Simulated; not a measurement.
# OH on Ti(0001), hcp start, 2x2 cell: photoemission fingerprints, part 4 of 5

Wanted: core-level shifts and unfolded surface bands for OH on Ti(0001), hcp start, 2x2 cell.

DFT, PBE, plane-wave PAW, default files, scalar-relativistic.

So far, work function, upper face (eV): step 2 (the clean face) 4.41; step 3 (relaxation) 3.04; step 4 (bands by layer) 3.04.

**5. A slab without images along the normal**

Cutting the Coulomb interaction along the normal removes the images by another route.

Input file input.yaml:

```yaml
crystal:
  lattice:
    - [5.88, 0.0, 0.0]
    - [2.94, 5.0922293743, 0.0]
    - [0.0, 0.0, 23.925]
  atoms:
    - { symbol: H, position: [0.335533392, 0.3332912769, 0.6998518097] }
    - { symbol: O, position: [0.3341417968, 0.3338483592, 0.6591868024] }
    - { symbol: Ti, position: [0.0006321065, 0.0011191643, 0.5946555557] }
    - { symbol: Ti, position: [0.5012306594, -0.0021470129, 0.6070207535] }
    - { symbol: Ti, position: [-0.0008507737, 0.4993848777, 0.6070218181] }
    - { symbol: Ti, position: [0.5019938342, 0.4997431661, 0.6067285036] }
    - { symbol: Ti, position: [0.8292551004, 0.3438674834, 0.5102771146] }
    - { symbol: Ti, position: [0.3341864279, 0.3332486348, 0.514512257] }
    - { symbol: Ti, position: [0.8293436284, 0.8280266238, 0.5106445839] }
    - { symbol: Ti, position: [0.3439093147, 0.8286375112, 0.5104488926] }
    - { symbol: Ti, position: [0.0, 0.0, 0.410658307] }
    - { symbol: Ti, position: [0.5, 0.0, 0.410658307] }
    - { symbol: Ti, position: [0.0, 0.5, 0.410658307] }
    - { symbol: Ti, position: [0.5, 0.5, 0.410658307] }
    - { symbol: Ti, position: [0.833333333, 0.333333333, 0.313479624] }
    - { symbol: Ti, position: [0.333333333, 0.333333333, 0.313479624] }
    - { symbol: Ti, position: [0.833333333, 0.833333333, 0.313479624] }
    - { symbol: Ti, position: [0.333333333, 0.833333333, 0.313479624] }
  periodic: [true, true, false]
kpoints:
  mp_grid: { grid: [6, 6, 1] }
scf:
  occupations: { method: fermi_dirac, width: 0.05 }
  n_extra_bands: 20
hamiltonian:
  xc: pbe
  pseudopotentials: { kind: paw }
output:
  forces: true
  write_potential: true
  volumetric_format: []
  dos:
    projected:
      site_lists:
        adsorbate: [0, 1]
        layer_1: [2, 3, 4, 5]
        layer_2: [6, 7, 8, 9]
        layer_3: [10, 11, 12, 13]
        other_layers: [14, 15, 16, 17]
    de: 0.05
    e_range: [-30, 12]
    method: { smearing: { sigma: 0.15, scheme: gaussian } }
```

The run is started by

```console
$ dft run input.yaml --threads 8 --pin off --max-ram 20480MiB --backend cpu --events-out ev --progress --plain --runs-dir out
```

Numbers of over 12 decimals in the logs are rounded to 6 here.

The program printed:

```text
Warning: crystal.periodic: the lattice vector that does not repeat stood 0.000° off the slab's normal, 23.925 Å along it as the deck builds it. The run solves the slab on a vector along the normal, 42.288 Å long, with every atom where it was (on the deck's vector they left 14.68 Å outside them, and the widest stretch free of ions among them is 2.38 Å). A fractional position that the run reports is one of the run's ce [...]
crystal.periodic: the lattice vector that does not repeat stood 0.000° off the slab's normal, 23.925 Å along it as the deck builds it. The run solves the slab on a vector along the normal, 42.288 Å long, with every atom where it was (on the deck's vector they left 14.68 Å outside them, and the widest stretch free of ions among them is 2.38 Å). A fractional position that the run reports is one of the run's cell, which [...]
[...]
Crystal: 18 atoms, lattice volume = 1266.198 Å³
Basis set: ecut = 420 eV, 24705 PW (Γ), exchange–correlation on 80×80×576 points (8 copies of the dense FFT grid, shifted against one another)
Bands: 120, of which v1, the nominal top of the filled ones, is band 100 counted from 1 (99 counted from 0)
Symmetry: 1 space group operations
[...]
k-points: 20 of 36 (time reversal used)
[...]
SCF iter   1: F=—  HF=-40572.923101 eV  |F-HF|=—  |Δ(HF+E_count)|=         —  Δρ=5.54e-3  dr2=4.04e0  ethr=1.77e-3  ⟨swp⟩=14.3  Hψ=14215  notcnv=0
[...]
SCF iter   9: F=-40572.879706 eV  HF=-40572.879706 eV  |F-HF|=1.19e-7  |Δ(HF+E_count)|=   6.06e-7  Δρ=1.78e-6  dr2=8.13e-8  ethr=5.03e-11  ⟨swp⟩=24.1  Hψ=26529  notcnv=0
SCF 1 converged in 9 iterations: F = -40572.879706 eV  dr2 = 8.13e-8
[...]
WARN: The input density's exchange-correlation potential varies sharply where the density is thin. Do not read a vacuum level from v_tot or v_xc, or from such a field of the output density. On a cell that repeats whose density bears no net charge and no dipole along the vacuum's axis use v_es (v_loc + v_h of the components); under efield.dipole_correction with no amplitude use v_es + v_field, which holds any external [...]
SCF converged after 9 iterations
Free energy (F): -40572.879706 eV
[...]
Internal energy: -40572.616197 eV  (E = F + TS)
E sigma→0 (E₀):  -40572.747952 eV
Entropy (-TS):   -0.263509 eV (-14.639 meV/atom)
Fermi energy:    -3.764109 eV
[...]
--- Forces (eV/Å), atoms counted from 1 ---
  atom   1  H     -0.00367212     0.00499000    -0.01147072
  atom   2  O      0.00568217    -0.00622543     0.00909407
  atom   3  Ti    -0.00794968    -0.00651560     0.00771611
  atom   4  Ti    -0.00206897     0.00956001    -0.00522695
  atom   5  Ti     0.00060931    -0.00318447    -0.00315601
  atom   6  Ti     0.00867278     0.00378248     0.00868506
  atom   7  Ti    -0.00860132    -0.00472367    -0.00007520
  atom   8  Ti    -0.00376727    -0.00737469    -0.00186374
  atom   9  Ti     0.00506338     0.01140274    -0.00723347
  atom  10  Ti    -0.00048346    -0.00211711    -0.00793697
  atom  11  Ti    -0.00417911    -0.00323208    -0.75585037
  atom  12  Ti     0.00413290     0.00914386    -0.53675512
  atom  13  Ti     0.01921501    -0.00191555    -0.54471726
  atom  14  Ti    -0.01639147    -0.00458987    -0.55634754
  atom  15  Ti    -0.00011547    -0.05047400     0.60034894
  atom  16  Ti     0.00239063     0.00156981     0.59656674
  atom  17  Ti     0.04491944     0.02546959     0.60491652
  atom  18  Ti    -0.04345616     0.02443692     0.60338947
  max |Σ_I F_I| component: 8.36e-5 eV/Å
--- Band table (eV; the first three rows and the last of 20) ---
  k-point 0: bands = [... 96 lower, -3.6308, -3.5294, -3.3344, -3.3015, -3.2819, -3.2785, -3.1886, -3.1830, ... 16 higher]
  k-point 1: bands = [... 96 lower, -3.6448, -3.5992, -3.5404, -3.4398, -3.3853, -3.3821, -3.2721, -3.2403, ... 16 higher]
  k-point 2: bands = [... 96 lower, -3.8441, -3.7995, -3.7526, -3.7328, -3.6918, -3.5947, -3.5704, -3.5617, ... 16 higher]
  k-point 19: bands = [... 96 lower, -4.0846, -4.0554, -4.0277, -3.9289, -3.8622, -3.7665, -3.7369, -3.6764, ... 16 higher]
  the weakly bound empty levels are not read free of the cell's end (no_gap_told)
```

It took 74 s on 8 threads of Arm Neoverse V2, shared host; peak memory 6.1 GiB; 9.6 min of CPU time.

This step gave:

- Fermi energy: -3.764 eV

The DOS has structure finer than the step of the table below, so its rows give means over 1 eV, whole bins alone (the curve runs from -23.7 to 0.675 eV). Peaks (eV: height): total -9.7: 7.18, -6.1: 13.5, -0.7: 34.3, 0.4: 35.1; Ti 3d -0.7: 30.0, 0.4: 31.2; Ti 4s -4.5: 3.20, -3.6: 4.31, -2.8: 6.42, -2.3: 5.60; O 2p -9.7: 5.09, -6.1: 11.3; Ti 4p* -0.7: 1.95, 0.2: 2.46.

* holds the states left over by the projection beside any projected weight of its own. Table of DOS by E, zero at the Fermi level; means over each step; values in states/eV/cell:

| E (eV) | total | Ti 3d | Ti 4s | O 2p | Ti 4p* | H 1s | O 2s |
| --- | --- | --- | --- | --- | --- | --- | --- |
| -23 | 0 | 0 | 0 | 0 | 0 | 0 | 0 |
| -22 | 1.98 | 0.0570 | 0.0626 | 0.0327 | 0.0225 | 0.280 | 1.51 |
| -21 | 0.0212 | 6.1e-4 | 6.7e-4 | 3.5e-4 | 2.4e-4 | 0.00300 | 0.0161 |
| -20 | 0 | 0 | 0 | 0 | 0 | 0 | 0 |
| -19 | 0 | 0 | 0 | 0 | 0 | 0 | 0 |
| -18 | 0 | 0 | 0 | 0 | 0 | 0 | 0 |
| -17 | 0 | 0 | 0 | 0 | 0 | 0 | 0 |
| -16 | 0 | 0 | 0 | 0 | 0 | 0 | 0 |
| -15 | 0 | 0 | 0 | 0 | 0 | 0 | 0 |
| -14 | 0 | 0 | 0 | 0 | 0 | 0 | 0 |
| -13 | 0 | 0 | 0 | 0 | 0 | 0 | 0 |
| -12 | 0 | 0 | 0 | 0 | 0 | 0 | 0 |
| -11 | 0 | 0 | 0 | 0 | 0 | 0 | 0 |
| -10 | 1.92 | 0.110 | 0.0776 | 1.36 | 0.0389 | 0.256 | 0.0767 |
| -9 | 0.0827 | 0.00474 | 0.00332 | 0.0585 | 0.00168 | 0.0111 | 0.00331 |
| -8 | 0 | 0 | 0 | 0 | 0 | 0 | 0 |
| -7 | 0.0141 | 0.00129 | 0.00109 | 0.0116 | 1.2e-4 | 0 | 0 |
| -6 | 4.22 | 0.373 | 0.474 | 3.34 | 0.0396 | 7.6e-5 | 7.4e-4 |
| -5 | 1.33 | 0.0349 | 1.25 | 0.0160 | 0.0281 | 1.9e-4 | 0.00311 |
| -4 | 2.95 | 0.278 | 2.55 | 0.0276 | 0.0861 | 4.7e-4 | 0.00675 |
| -3 | 5.96 | 2.08 | 3.66 | 0.0359 | 0.173 | 0.00195 | 0.00978 |
| -2 | 17.3 | 12.9 | 3.82 | 0.0700 | 0.512 | 0.00664 | 0.0162 |
| -1 | 23.8 | 21.2 | 1.44 | 0.0340 | 1.11 | 0.0153 | 0.00865 |
| 0 | 28.3 | 24.6 | 1.73 | 0.0481 | 1.89 | 0.0153 | 0.00825 |

Maxima picked by a test of local sharpness, so broad peaks and shoulders can be missing; peaks within 0.45 eV of a curve's cut are left out. Valence peaks, by row:

| photon energy (eV) | binding energy (eV) | height (% of the maximum within 13 eV) | main shell | its share (%) |
| --- | --- | --- | --- | --- |
| 21.2 | 9.7 | 37.78 | O 2p | 80.78 |
| 21.2 | 6.15 | 91.28 | O 2p | 95.89 |
| 21.2 | 0.8 | 100 | Ti 3d | 96.56 |
| 40.8 | 21.8 | 8.272 | O 2s | 80.65 |
| 40.8 | 9.7 | 36.77 | O 2p | 92.88 |
| 40.8 | 6.15 | 100 | O 2p | 97.96 |
| 40.8 | 0.8 | 42.38 | Ti 3d | 93.62 |
| 150 | 21.8 | 25.79 | O 2s | 96.65 |
| 150 | 9.7 | 26.59 | O 2p | 85.45 |
| 150 | 6.15 | 69.73 | O 2p | 93.43 |
| 150 | 0.8 | 100 | Ti 3d | 96.87 |
| 1487 | 21.8 | 70.25 | O 2s | 98.88 |
| 1487 | 9.7 | 12.84 | O 2s | 53.05 |
| 1487 | 6.05 | 22.06 | O 2p | 49.75 |
| 1487 | 1.95 | 95.68 | Ti 4s | 52.1 |
| 1487 | 0.75 | 100 | Ti 3d | 70.16 |
| 5415 | 21.8 | 37.19 | O 2s | 97.94 |
| 5415 | 9.7 | 6.213 | O 2s | 57.47 |
| 5415 | 2.35 | 100 | Ti 4s | 95.41 |
| 5415 | 0.65 | 51.66 | Ti 4s | 80.73 |

The planar mean, electrostatic potential oscillates, so the rows of the table below give means over windows of 2 Å about each position, cut where the curve ends. Its maxima inside the range that stand out by 2 % of the span (Å: eV): 8.7: -0.305, 11.0: -0.0583, 13.4: -1.31. Its minima: 7.5: -12.9, 9.8: -12.7, 12.2: -12.6, 14.5: -12.6.

From the Fermi level. The planar mean, electrostatic potential by z; means over each step:

| z (Å) | planar mean, electrostatic potential (eV) |
| --- | --- |
| 0 | 4.48 |
| 2 | 4.48 |
| 4 | 4.44 |
| 6 | 0.936 |
| 8 | -7.01 |
| 10 | -7.59 |
| 12 | -7.48 |
| 14 | -7.43 |
| 16 | -0.489 |
| 18 | 2.93 |
| 20 | 3.04 |
| 22 | 3.04 |
| 24 | 3.04 |
| 26 | 3.04 |
| 28 | 3.04 |
| 30 | 3.04 |
| 32 | 3.08 |
| 34 | 4.26 |
| 36 | 4.48 |
| 38 | 4.48 |
| 40 | 4.48 |
| 42 | 4.48 |

Spectra as before, but with a recipe of its own (widths, and in some runs the light), which changes peak heights and what is resolved: Gaussian 0.6 eV, Lorentzian 0.2 eV plus 0.08 times the binding energy, linear light, analyser at 0°, emission 75° from the normal, Fermi edge at 77 K; some photon energies differ too.

Side by side:

| quantity | this run | base run | difference |
| --- | --- | --- | --- |
| work function, upper face (eV) | 3.0438 | 3.0437 | 1.0e-4 |
| DOS at the Fermi level (states/eV/cell) | 31.404 | 31.405 | -1.0e-4 |

The work function move by 0.00 eV at most against the base run, and the converged energy is the same to the last digits.

**6. Z+1 stand-in on atom 3**

System of this step: Ti15VHO. The cell holds 18 atoms: 1 H, 1 O, 1 V and 15 Ti. Cell: a = 5.880 Å, b = 5.880 Å, c = 23.925 Å, α = 90.0°, β = 90.0°, γ = 60.0°. It derives from Ti. Regions: ad, 2 atoms (1 H and 1 O); L1, 4 atoms (1 V and 3 Ti); L2, 4 atoms (4 Ti); L3, 4 atoms (4 Ti); rest, 4 atoms (4 Ti). Vacuum lies along c.

An atom with a screened core hole acts much like the next element, so total energies with that element on different sites give core-level shifts.

Edit input.yaml of step 5 so:

```diff
@@ -8,3 +8,3 @@
     - { symbol: O, position: [0.3341417968, 0.3338483592, 0.6591868024] }
-    - { symbol: Ti, position: [0.0006321065, 0.0011191643, 0.5946555557] }
+    - { symbol: V, position: [0.0006321065, 0.0011191643, 0.5946555557] }
     - { symbol: Ti, position: [0.5012306594, -0.0021470129, 0.6070207535] }
@@ -24,3 +24,2 @@
     - { symbol: Ti, position: [0.333333333, 0.833333333, 0.313479624] }
-  periodic: [true, true, false]
 kpoints:
@@ -29,3 +28,3 @@
   occupations: { method: fermi_dirac, width: 0.05 }
-  n_extra_bands: 20
+  n_extra_bands: 16
 hamiltonian:
@@ -37,12 +36,4 @@
   volumetric_format: []
-  dos:
-    projected:
-      site_lists:
-        adsorbate: [0, 1]
-        layer_1: [2, 3, 4, 5]
-        layer_2: [6, 7, 8, 9]
-        layer_3: [10, 11, 12, 13]
-        other_layers: [14, 15, 16, 17]
-    de: 0.05
-    e_range: [-30, 12]
-    method: { smearing: { sigma: 0.15, scheme: gaussian } }
+efield:
+  axis: 3
+  dipole_correction: true
```

The program printed:

```text
[...]
Crystal: 18 atoms, lattice volume = 716.370 Å³
Basis set: ecut = 420 eV, 13927 PW (Γ), exchange–correlation on 80×80×320 points (8 copies of the dense FFT grid, shifted against one another)
Bands: 116, of which v1, the nominal top of the filled ones, is band 100 counted from 1 (99 counted from 0)
Symmetry: 1 space group operations
[...]
k-points: 20 of 36 (time reversal used)
[...]
SCF iter   1: F=—  HF=-40985.280833 eV  |F-HF|=—  |Δ(HF+E_count)|=         —  Δρ=1.21e-2  dr2=2.36e0  ethr=1.77e-3  p=0.193 e·Å  D=4.88e-2 V/Å  ΔV_dip=-1.17 eV  dr2_dipole=1.24e-1  V_vac-E_F(+/−)=2.95/4.13 eV  ⟨swp⟩=9.6  Hψ=10138  notcnv=0
[...]
SCF iter  11: F=-40985.193242 eV  HF=-40985.193242 eV  |F-HF|=5.75e-10  |Δ(HF+E_count)|=   1.53e-8  Δρ=5.16e-7  dr2=4.01e-9  ethr=5.00e-11  p=0.243 e·Å  D=6.14e-2 V/Å  ΔV_dip=-1.47 eV  dr2_dipole=4.23e-10  V_vac-E_F(+/−)=3.01/4.48 eV  ⟨swp⟩=11.6  Hψ=14987  notcnv=0
[...]
SCF 1 converged in 11 iterations: F = -40985.193242 eV  dr2 = 4.01e-9
[...]
SCF converged after 11 iterations
Free energy (F): -40985.193242 eV
[...]
Internal energy: -40984.916871 eV  (E = F + TS)
E sigma→0 (E₀):  -40985.055057 eV
Entropy (-TS):   -0.276371 eV (-15.354 meV/atom)
Fermi energy:    3.184501 eV
Dipole field:    D = 0.061401 V/Å  (p = 0.243080 e·Å, saw-weighted, corrected)
Work function:   Φ+ = 3.0143 eV   Φ− = 4.4832 eV
[...]
--- Forces (eV/Å), atoms counted from 1 ---
  atom   1  H     -0.00308042     0.00573903    -0.00847941
  atom   2  O      0.00419382    -0.00812861    -0.04732380
  atom   3  V      0.00327894     0.01594800    -1.26401690
  atom   4  Ti    -0.00714414     0.13014284     0.09838455
  atom   5  Ti     0.10093538    -0.07600824     0.10236205
  atom   6  Ti    -0.09575959    -0.06485229     0.11972248
  atom   7  Ti    -0.00999189    -0.28197634     0.35771958
  atom   8  Ti    -0.00198531    -0.00623712    -0.07304430
  atom   9  Ti     0.24519101     0.14901571     0.35903312
  atom  10  Ti    -0.24258948     0.13505778     0.35541438
  atom  11  Ti    -0.00356900    -0.00141138    -0.75445758
  atom  12  Ti     0.00371706     0.00741888    -0.52783341
  atom  13  Ti     0.01697302    -0.00180011    -0.53548378
  atom  14  Ti    -0.01366332    -0.00366318    -0.54540209
  atom  15  Ti    -0.00009405    -0.04056866     0.58992963
  atom  16  Ti     0.00224283     0.00116458     0.58546117
  atom  17  Ti     0.03576156     0.02054125     0.59478280
  atom  18  Ti    -0.03441579     0.01961853     0.59323232
  max |Σ_I F_I| component: 8.09e-7 eV/Å
--- Band table (eV; the first three rows and the last of 20) ---
  k-point 0: bands = [... 96 lower, 3.2643, 3.4160, 3.5937, 3.5972, 3.6123, 3.6510, 3.6630, 3.6689, ... 12 higher]
  k-point 1: bands = [... 96 lower, 3.2592, 3.3438, 3.3878, 3.4557, 3.4889, 3.5054, 3.6365, 3.6530, ... 12 higher]
  k-point 2: bands = [... 96 lower, 3.0315, 3.1346, 3.1589, 3.1839, 3.2198, 3.3094, 3.3617, 3.3664, ... 12 higher]
  k-point 19: bands = [... 96 lower, 2.8049, 2.8798, 2.8854, 2.9783, 3.0767, 3.1379, 3.1847, 3.2516, ... 12 higher]
```

Wall time 38 s (8 threads); peak memory 3.7 GiB; 5 min of CPU time.

This run has no spin polarisation, although V can carry a moment.

This step gave:

| Property | Result |
| --- | --- |
| free energy | -40985.1932 eV |
| energy at zero smearing | -40985.0551 eV |
| smearing term TS | 0.2764 eV |
| Fermi energy | 3.185 eV |

(Part 4 of 5 ends here.)

[Logs are printed without paths, hosts, clocks, repeated set-up lines and the standing remarks that a program may print on its own settings, such as how far it seeks lower states.]

[Hosts, paths, dates, database ids (printed as entryN), source tags and the programs' standing remarks are cut or masked in the printed files.]

[Maps of the electrostatic potential energy from the program leave out the sawtooth potential of an applied field or a dipole correction, so their vacuum need not be flat; work functions include it.]
